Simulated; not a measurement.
**Relaxing twisted h-AlN/h-SiC alternating trilayer, 46.83° (114 atoms)**

Aim: bring twisted h-AlN/h-SiC alternating trilayer, 46.83° (114 atoms) to a nearby minimum of the energy and see what moves.

Calculated with an electronic-structure code; Kohn-Sham DFT, PBE+D3(BJ), PAW (set soft_2), plane waves.

This is a report of a sequence of runs, with most program output left out.

**1. Starting point**

The cell holds 114 atoms: 38 Al, 38 N, 19 Si and 19 C. Its edges and angles: a = 13.578 Å, b = 13.578 Å, c = 20.350 Å, α = 90.0°, β = 90.0°, γ = 120.0°. It derives from AlN and SiC. h-AlN (a = 3.13 Å) under h-SiC (a = 3.1 Å), alternating trilayer, commensurate cell of 19 unit cells a layer, twist 46.83 deg, both strained to the mean lattice constant; facing planes 3.16, 3.19 Å apart; 14 Å of vacuum; layers as built, displaced by a Gaussian of 0.01 Å. Regions: layer 1, 38 atoms (19 Al and 19 N); layer 2, 38 atoms (19 Si and 19 C); layer 3, 38 atoms (19 Al and 19 N). Vacuum lies along c.

Limits known from the start: Only the Γ point is sampled, in a cell whose shortest periodic width is 12 Å.

**2. Single point at the start**

A single point comes first, to see the forces before anything moves.

Contents of input.yaml:

```yaml
crystal:
  lattice:
    - [13.578, 0.0, 0.0]
    - [-6.789, 11.75889, 0.0]
    - [0.0, 0.0, 20.35]
  atoms:
    - { symbol: Al, position: [0.17526, 0.77311, 0.34372] }
    - { symbol: "N", position: [0.19408, 0.65144, 0.34386] }
    - { symbol: Al, position: [0.28036, 0.03471, 0.34397] }
    - { symbol: "N", position: [0.29824, 0.91356, 0.3434] }
    - { symbol: Al, position: [0.12217, 0.13874, 0.34316] }
    - { symbol: "N", position: [0.14173, 0.01754, 0.34347] }
    - { symbol: Al, position: [0.2291, 0.40451, 0.3441] }
    - { symbol: "N", position: [0.24615, 0.28161, 0.34398] }
    - { symbol: Al, position: [0.3331, 0.66555, 0.34387] }
    - { symbol: "N", position: [0.35049, 0.54282, 0.3434] }
    - { symbol: Al, position: [0.43691, 0.92925, 0.34462] }
    - { symbol: "N", position: [0.45583, 0.80749, 0.3438] }
    - { symbol: Al, position: [0.3861, 0.29893, 0.34548] }
    - { symbol: "N", position: [0.40352, 0.17436, 0.3446] }
    - { symbol: Al, position: [0.49251, 0.56158, 0.34371] }
    - { symbol: "N", position: [0.50968, 0.43962, 0.34386] }
    - { symbol: Al, position: [0.59698, 0.82376, 0.34406] }
    - { symbol: "N", position: [0.61332, 0.70302, 0.34368] }
    - { symbol: Al, position: [0.70172, 0.08692, 0.34418] }
    - { symbol: "N", position: [0.72038, 0.96662, 0.34408] }
    - { symbol: Al, position: [0.54342, 0.19271, 0.34439] }
    - { symbol: "N", position: [0.56287, 0.07047, 0.34413] }
    - { symbol: Al, position: [0.64916, 0.45569, 0.3434] }
    - { symbol: "N", position: [0.6674, 0.33358, 0.34447] }
    - { symbol: Al, position: [0.75218, 0.71799, 0.34368] }
    - { symbol: "N", position: [0.77052, 0.59607, 0.34355] }
    - { symbol: Al, position: [0.85887, 0.9818, 0.34368] }
    - { symbol: "N", position: [0.87542, 0.85913, 0.34432] }
    - { symbol: Al, position: [0.80769, 0.35205, 0.34382] }
    - { symbol: "N", position: [0.82405, 0.22596, 0.34403] }
    - { symbol: Al, position: [0.91238, 0.61259, 0.34461] }
    - { symbol: "N", position: [0.92821, 0.49043, 0.34374] }
    - { symbol: Al, position: [0.0167, 0.87632, 0.34405] }
    - { symbol: "N", position: [0.03498, 0.75449, 0.34434] }
    - { symbol: Al, position: [0.96605, 0.24487, 0.34355] }
    - { symbol: "N", position: [0.98114, 0.12213, 0.34321] }
    - { symbol: Al, position: [0.06993, 0.50811, 0.34367] }
    - { symbol: "N", position: [0.08746, 0.38618, 0.34359] }
    - { symbol: Si, position: [0.75373, 0.0343, 0.49961] }
    - { symbol: C, position: [0.77281, 0.17496, 0.49939] }
    - { symbol: Si, position: [0.80613, 0.45446, 0.49981] }
    - { symbol: C, position: [0.82545, 0.59699, 0.49838] }
    - { symbol: Si, position: [0.649, 0.19327, 0.49918] }
    - { symbol: C, position: [0.66589, 0.33386, 0.49946] }
    - { symbol: Si, position: [0.48947, 0.92861, 0.49936] }
    - { symbol: C, position: [0.50899, 0.07042, 0.49903] }
    - { symbol: Si, position: [0.70264, 0.61477, 0.4987] }
    - { symbol: C, position: [0.7181, 0.75302, 0.49956] }
    - { symbol: Si, position: [0.54346, 0.35022, 0.49995] }
    - { symbol: C, position: [0.55986, 0.49194, 0.4997] }
    - { symbol: Si, position: [0.38547, 0.08664, 0.49965] }
    - { symbol: C, position: [0.40413, 0.22843, 0.49886] }
    - { symbol: Si, position: [0.59706, 0.77218, 0.49889] }
    - { symbol: C, position: [0.61411, 0.91265, 0.49903] }
    - { symbol: Si, position: [0.43889, 0.50997, 0.5006] }
    - { symbol: C, position: [0.45543, 0.6484, 0.49938] }
    - { symbol: Si, position: [0.28039, 0.24401, 0.49866] }
    - { symbol: C, position: [0.29835, 0.38636, 0.49891] }
    - { symbol: Si, position: [0.12232, 0.98315, 0.50072] }
    - { symbol: C, position: [0.14032, 0.12225, 0.49992] }
    - { symbol: Si, position: [0.33394, 0.66721, 0.49934] }
    - { symbol: C, position: [0.35099, 0.80649, 0.49935] }
    - { symbol: Si, position: [0.17533, 0.40301, 0.49912] }
    - { symbol: C, position: [0.19335, 0.54435, 0.49905] }
    - { symbol: Si, position: [0.01787, 0.14157, 0.49831] }
    - { symbol: C, position: [0.03594, 0.28137, 0.49931] }
    - { symbol: Si, position: [0.85993, 0.87675, 0.49929] }
    - { symbol: C, position: [0.87662, 0.01722, 0.49986] }
    - { symbol: Si, position: [0.22905, 0.82385, 0.49874] }
    - { symbol: C, position: [0.24578, 0.96409, 0.49947] }
    - { symbol: Si, position: [0.06988, 0.56132, 0.49897] }
    - { symbol: C, position: [0.08819, 0.7022, 0.49879] }
    - { symbol: Si, position: [0.91236, 0.29831, 0.49904] }
    - { symbol: C, position: [0.92974, 0.43816, 0.49844] }
    - { symbol: Si, position: [0.9666, 0.7201, 0.4983] }
    - { symbol: C, position: [0.98226, 0.85942, 0.49926] }
    - { symbol: Al, position: [0.17573, 0.77234, 0.65586] }
    - { symbol: "N", position: [0.19363, 0.64883, 0.65537] }
    [... 30 atom lines left out ...]
    - { symbol: Al, position: [0.01726, 0.87737, 0.65577] }
    - { symbol: "N", position: [0.0355, 0.75468, 0.65616] }
    - { symbol: Al, position: [0.9655, 0.24643, 0.65664] }
    - { symbol: "N", position: [0.98211, 0.12297, 0.65641] }
    - { symbol: Al, position: [0.0693, 0.50862, 0.65596] }
    - { symbol: "N", position: [0.08802, 0.38612, 0.65585] }
kpoints:
  mp_grid: { grid: [1, 1, 1] }
hamiltonian:
  xc: pbe
  dispersion: d3bj
scf:
  occupations: { method: fixed }
output:
  forces: true
  populations: true
  dos:
    method: { smearing: { sigma: 0.15 } }
    de: 0.1
    projected:
      site_lists:
        Al: [Al]
        C: [C]
        "N": ["N"]
        Si: [Si]
        layer_1: [0, 1, 2, 3, 4, 5, 6, 7, 8, 9, 10, 11, 12, 13, 14, 15, 16, 17, 18, 19, 20, 21, 22, 23, 24, 25, 26, 27, 28, 29, 30, 31, 32, 33, 34, 35, 36, 37]
        layer_2: [38, 39, 40, 41, 42, 43, 44, 45, 46, 47, 48, 49, 50, 51, 52, 53, 54, 55, 56, 57, 58, 59, 60, 61, 62, 63, 64, 65, 66, 67, 68, 69, 70, 71, 72, 73, 74, 75]
        layer_3: [76, 77, 78, 79, 80, 81, 82, 83, 84, 85, 86, 87, 88, 89, 90, 91, 92, 93, 94, 95, 96, 97, 98, 99, 100, 101, 102, 103, 104, 105, 106, 107, 108, 109, 110, 111, 112, 113]
  eigenvalues: true
```

Launch:

```bash
> dft run input.yaml --threads 4 --pin off --max-ram 8192MiB --backend cpu --events-out ev --progress --plain --runs-dir out
```

It took 55 s on 4 threads of Arm Neoverse V1, shared host; peak memory 3.5 GiB.

Numbers from this run:

| Item | Value |
| --- | --- |
| free energy | -51937.8597 eV |
| free energy per atom | -455.5953 eV/atom |
| SCF cycles | 9 |
| r.m.s. force component | 0.3421 eV/Å |
| longest force | 1.334 eV/Å |
| Fermi energy | -0.02075 eV |
| gap (highest filled to lowest empty level) | 1.972 eV |
| spilling of the projection | 0.01025 |

The r.m.s. force component of 0.34 eV/Å sets the starting point.

Length of the force by element:

| element | coordination | atoms | mean length of the force (eV/Å) | spread | least | most |
| --- | --- | --- | --- | --- | --- | --- |
| Al | all | 38 | 0.516 | 0.245 | 0.0847 | 1.33 |
| C | all | 19 | 0.590 | 0.281 | 0.143 | 1.23 |
| N | all | 38 | 0.557 | 0.212 | 0.258 | 1.17 |
| Si | all | 19 | 0.527 | 0.197 | 0.188 | 0.861 |

**3. Relaxation**

The atoms are relaxed in the fixed cell, aiming at the force tolerance of the input.

input.yaml, the sections that differ from step 2:

```yaml
output:
  forces: true
relax:
  f_tol: 0.05
  max_steps: 200
# crystal, kpoints, hamiltonian, scf: as in step 2
```

Wall time 7.7 min (4 threads); peak memory 3.3 GiB.

The steps of the relaxation:

| step | energy less that of the first step (eV) | largest force component (eV/Å) |
| --- | --- | --- |
| 1 | 0.0000 | 1.2155 |
| 2 | -1.1159 | 0.6451 |
| 3 | -1.7163 | 0.3098 |
| 4 | -2.0371 | 0.2933 |
| 5 | -2.2522 | 0.3704 |
| 6 | -2.6365 | 0.7986 |
| 7 | -3.1319 | 0.7177 |
| 8 | -3.1910 | 4.1438 |
| 9 | -3.9553 | 2.0481 |
| 10 | -4.4674 | 0.6151 |
| 11 | -4.8675 | 0.5414 |
| 12 | -5.1736 | 0.3238 |
| 13 | -5.4961 | 0.5409 |
| 14 | -5.7220 | 0.6745 |
| 15 | -6.0475 | 0.5668 |
| 16 | -6.3433 | 0.3735 |
| 17 | -6.5815 | 0.2998 |
| 18 | -6.7738 | 0.5986 |
| 19 | -6.8833 | 0.0762 |
| 20 | -6.8859 | 0.1246 |
| 21 | -6.9000 | 0.0382 |

The atoms that moved most (Å):

| atom | dx | dy | dz | length |
| --- | --- | --- | --- | --- |
| N112 | 0.072 | -0.160 | -0.982 | 0.998 |
| N8 | 0.042 | 0.049 | 0.991 | 0.993 |
| Al33 | -0.053 | 0.147 | 0.915 | 0.928 |
| Al111 | 0.061 | -0.041 | -0.901 | 0.904 |
| N34 | -0.161 | -0.059 | 0.872 | 0.889 |
| Al79 | 0.140 | -0.190 | -0.837 | 0.869 |
| N82 | 0.038 | -0.260 | -0.809 | 0.851 |
| Si63 | -0.214 | 0.031 | 0.805 | 0.833 |

The relaxation changed the energy by -60.5 meV/atom, and atoms moved by 0.48 Å r.m.s., 1.00 Å at most.

**4. Local order after relaxation**

Bonds before and after, by the cutoffs listed below:

| pair | bonds before | bonds after | mean before (Å) | mean after (Å) | spread before (Å) | spread after (Å) |
| --- | --- | --- | --- | --- | --- | --- |
| Al-N | 114 | 114 | 1.799 | 1.835 | 0.014 | 0.038 |
| C-Si | 57 | 57 | 1.799 | 1.834 | 0.012 | 0.031 |

Normalised to the volume that the atoms fill. g(r), total and by pair (bins of 0.2 Å):

| r (Å) | total | Al-Al | Al-N | Al-C | Al-Si | N-N | N-C |
| --- | --- | --- | --- | --- | --- | --- | --- |
| 1.70 | 0.45 | 0.00 | 0.94 | 0.00 | 0.00 | 0.00 | 0.00 |
| 1.90 | 4.54 | 0.00 | 13.37 | 0.00 | 0.00 | 0.00 | 0.00 |
| 2.10 | 0.10 | 0.00 | 0.00 | 0.92 | 0.00 | 0.00 | 0.00 |
| 2.30 | 0.02 | 0.00 | 0.00 | 0.16 | 0.00 | 0.00 | 0.00 |
| 2.50 | 0.03 | 0.00 | 0.00 | 0.13 | 0.13 | 0.00 | 0.00 |
| 2.70 | 0.21 | 0.00 | 0.00 | 0.23 | 1.17 | 0.00 | 0.44 |
| 2.90 | 0.36 | 0.29 | 0.00 | 0.51 | 1.08 | 0.00 | 1.33 |
| 3.10 | 2.65 | 7.14 | 0.00 | 0.45 | 1.05 | 7.04 | 0.63 |
| 3.30 | 1.17 | 2.31 | 0.04 | 0.24 | 1.16 | 2.58 | 1.08 |
| 3.50 | 0.82 | 0.00 | 1.28 | 0.48 | 0.49 | 0.00 | 1.52 |
| 3.70 | 1.30 | 0.00 | 2.15 | 2.42 | 0.74 | 0.00 | 0.67 |
| 3.90 | 0.83 | 0.00 | 0.17 | 2.54 | 1.16 | 0.00 | 1.00 |
| 4.10 | 0.67 | 0.00 | 0.00 | 1.45 | 1.36 | 0.00 | 1.19 |
| 4.30 | 0.48 | 0.00 | 0.00 | 1.23 | 1.01 | 0.00 | 0.73 |
| 4.50 | 0.47 | 0.00 | 0.04 | 0.72 | 1.50 | 0.00 | 1.17 |
| 4.70 | 0.99 | 0.00 | 2.04 | 0.58 | 0.69 | 0.00 | 1.11 |
| 4.90 | 1.08 | 0.00 | 2.13 | 0.68 | 1.07 | 0.00 | 0.99 |
| 5.10 | 0.44 | 0.19 | 0.05 | 0.78 | 1.04 | 0.03 | 1.10 |
| 5.30 | 0.87 | 1.07 | 0.06 | 0.76 | 1.11 | 1.07 | 1.42 |
| 5.50 | 1.03 | 2.05 | 0.08 | 0.76 | 0.98 | 2.23 | 0.78 |
| 5.70 | 0.49 | 0.34 | 0.12 | 0.91 | 0.81 | 0.37 | 0.84 |
| 5.90 | 0.44 | 0.22 | 0.17 | 0.90 | 0.73 | 0.07 | 0.56 |
| 6.10 | 0.70 | 0.77 | 0.17 | 1.03 | 0.62 | 0.79 | 0.87 |
| 6.30 | 0.99 | 1.80 | 0.40 | 0.90 | 0.62 | 1.73 | 0.38 |
| 6.50 | 1.07 | 0.55 | 1.82 | 1.02 | 0.76 | 0.50 | 0.74 |
| 6.70 | 0.59 | 0.19 | 0.74 | 0.82 | 0.60 | 0.32 | 0.62 |
| 6.90 | 0.51 | 0.57 | 0.49 | 0.50 | 0.73 | 0.18 | 0.85 |
| 7.10 | 0.53 | 0.22 | 0.69 | 0.55 | 0.82 | 0.32 | 0.57 |

Bonds by pair of elements; cutoffs follow the first minimum of g(r), held within bounds set by covalent radii, and pairs that aren't listed don't count as bonded:

| pair A-B | cutoff (Å) | bonds | mean length (Å) | spread (Å) | shortest (Å) | B about A | A about B |
| --- | --- | --- | --- | --- | --- | --- | --- |
| Al-N | 2.33 | 114 | 1.83 | 0.038 | 1.78 | 3 | 3 |
| Al-C | 2.21 | 5 | 2.15 | 0.02 | 2.12 | 0.132 | 0.263 |
| N-Si | 2.22 | 8 | 1.90 | 0.015 | 1.88 | 0.211 | 0.421 |
| C-Si | 2.27 | 57 | 1.83 | 0.031 | 1.78 | 3 | 3 |

How many atoms have how many bonded neighbours:

| element | mean | 3 | 4 |
| --- | --- | --- | --- |
| Al | 3.13 | 33 | 5 |
| C | 3.26 | 14 | 5 |
| N | 3.21 | 30 | 8 |
| Si | 3.42 | 11 | 8 |

Bond angles, per cent of each kind in bins of 5°:

| angle (°) | N-Al-N | Al-N-Al | C-Si-C | Si-C-Si | C-Si-N |
| --- | --- | --- | --- | --- | --- |
| 90–95 | 0.0 | 0.0 | 0.0 | 0.0 | 4.2 |
| 95–100 | 0.0 | 0.0 | 0.0 | 0.0 | 45.8 |
| 100–105 | 0.0 | 0.0 | 0.0 | 0.0 | 12.5 |
| 105–110 | 0.0 | 1.8 | 1.8 | 0.0 | 25.0 |
| 110–115 | 7.0 | 14.0 | 12.3 | 7.0 | 8.3 |
| 115–120 | 48.2 | 43.0 | 54.4 | 42.1 | 4.2 |
| 120–125 | 40.4 | 38.6 | 31.6 | 49.1 | 0.0 |
| 125–130 | 4.4 | 2.6 | 0.0 | 1.8 | 0.0 |

Bond angles (no mean is given where the spread exceeds 20°):

| angle | count | mean (°) | spread (°) |
| --- | --- | --- | --- |
| N-Al-N | 114 | 119 | 3.2 |
| Al-N-Al | 114 | 119 | 3.8 |
| C-Si-C | 57 | 118 | 3.5 |
| Si-C-Si | 57 | 120 | 3.4 |
| C-Si-N | 24 | 102 | 6.7 |

Bond length by coordination (bonds to H left out):

| element | coordination | atoms | mean bond length (Å) |
| --- | --- | --- | --- |
| Al | 3 | 33 | 1.83 |
| Al | 4 | 5 | 1.94 |
| C | 3 | 14 | 1.83 |
| C | 4 | 5 | 1.92 |
| N | 3 | 30 | 1.82 |
| N | 4 | 8 | 1.90 |
| Si | 3 | 11 | 1.81 |
| Si | 4 | 8 | 1.87 |

With the cutoffs above, 87 % of Al atoms have 3, 74 % of C atoms have 3, 79 % of N atoms have 3 and 58 % of Si atoms have 3 bonded neighbours. The N-Al-N angle averages 119° with a spread of 3°.

(Part 1 of 2 ends here.)

[Logs are printed without paths, hosts, clocks, repeated set-up lines and the standing remarks that a program may print on its own settings, such as how far it seeks lower states.]

[Hosts, paths, dates, database ids (printed as entryN), source tags and the programs' standing remarks are cut or masked in the printed files.]
